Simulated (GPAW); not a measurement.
# Rh chain with a Zn atom bridging one bond: current against bias, fitted and tested on a withheld row

System: Rh chain with a Zn atom bridging one bond, 14 Rh and 1 Zn in the cell. Cell as run: a = 9.000, b = 9.000, c = 32.400 Å, angles 90.0, 90.0, 90.0°, 15 atoms. From the study “A Rh chain with a Zn atom bridging one bond: transmission at several levels”.

Method: GPAW LCAO, PAW setups; Landauer transmission from Green's functions with principal layers (ASE), zero bias; GPAW LCAO, PAW setups; Landauer transmission from Green's functions with principal layers (ASE), zero bias (GPAW 26.7.0). Settings shared by all rows: DZP basis, PBE, grid spacing 0.2 Å, smearing width 0.1 eV, energies (-3, 3, 0.075) eV, broadening 0.0001 eV, 1×1×3 SCF mesh, 10 k-points along the leads, period 11.5 Å, temperature 300 K. The geometry was built from estimated bond lengths and not relaxed, so the numbers describe this model structure. The run had no spin polarisation, so a magnetic state, which chains and small molecules with open shells often have, wasn't tested. The currents use the zero-bias T(E) throughout, which holds only while the bias is small against the distance to the nearest feature.

Current through one cell, from the zero-bias transmission. not self-consistent under bias; the bias window is split evenly.

Computed values, one withheld:

| bias (V) | current (μA) |
| --- | --- |
| 0.1 | 27.0 |
| 0.2 | 54.7 |
| 0.5 | 142.0 |
| 1 | 291.5 |
| 1.5 | ? |
| 2 | 566.0 |

Fit the rows given and predict the current at bias = 1.5 V.

**Law.** With a transmission fixed at zero bias and a window split evenly, the current is odd in the bias: the first term is the conductance and the next ones follow the change of the transmission across the window. In symbols, I = c1 V + c3 V³ + c5 V⁵, with current in μA.

**Fit.** Least squares on 5 rows gives c1 = 278.247, c3 = 17.429 and c5 = -4.0604.

| bias (V) | computed | fit | computed − fit |
| --- | --- | --- | --- |
| 0.1 | 27.0 | 27.84 | -0.84 |
| 0.2 | 54.7 | 55.79 | -1.09 |
| 0.5 | 142.0 | 141.18 | 0.82 |
| 1 | 291.5 | 291.62 | -0.12 |
| 2 | 566.0 | 565.99 | 0.01 |

In this fit the linear term is a conductance of 3.59 G₀ (G₀ = 77.48 μS).

**Prediction.** At bias = 1.5 V the law predicts 445.36 μA. The computed value is 438.0 μA, 7.36 below the prediction (1.7 % of it). The row lies between fitted rows, so this is an interpolation. The miss is 10 times the rms residual of the fit, 0.72.

The run (GPAW, transmission, PBE, LCAO, ZnRh14, 15 atoms, k-mesh 1×1×3, basis dzp, transverse mesh 1×1) took 2.9 min on 1 thread of Intel Xeon 6975P-C (Granite Rapids), shared host.

[Hosts, paths, dates, database ids (printed as entryN), source tags and the programs' standing remarks are cut or masked in the printed files.]
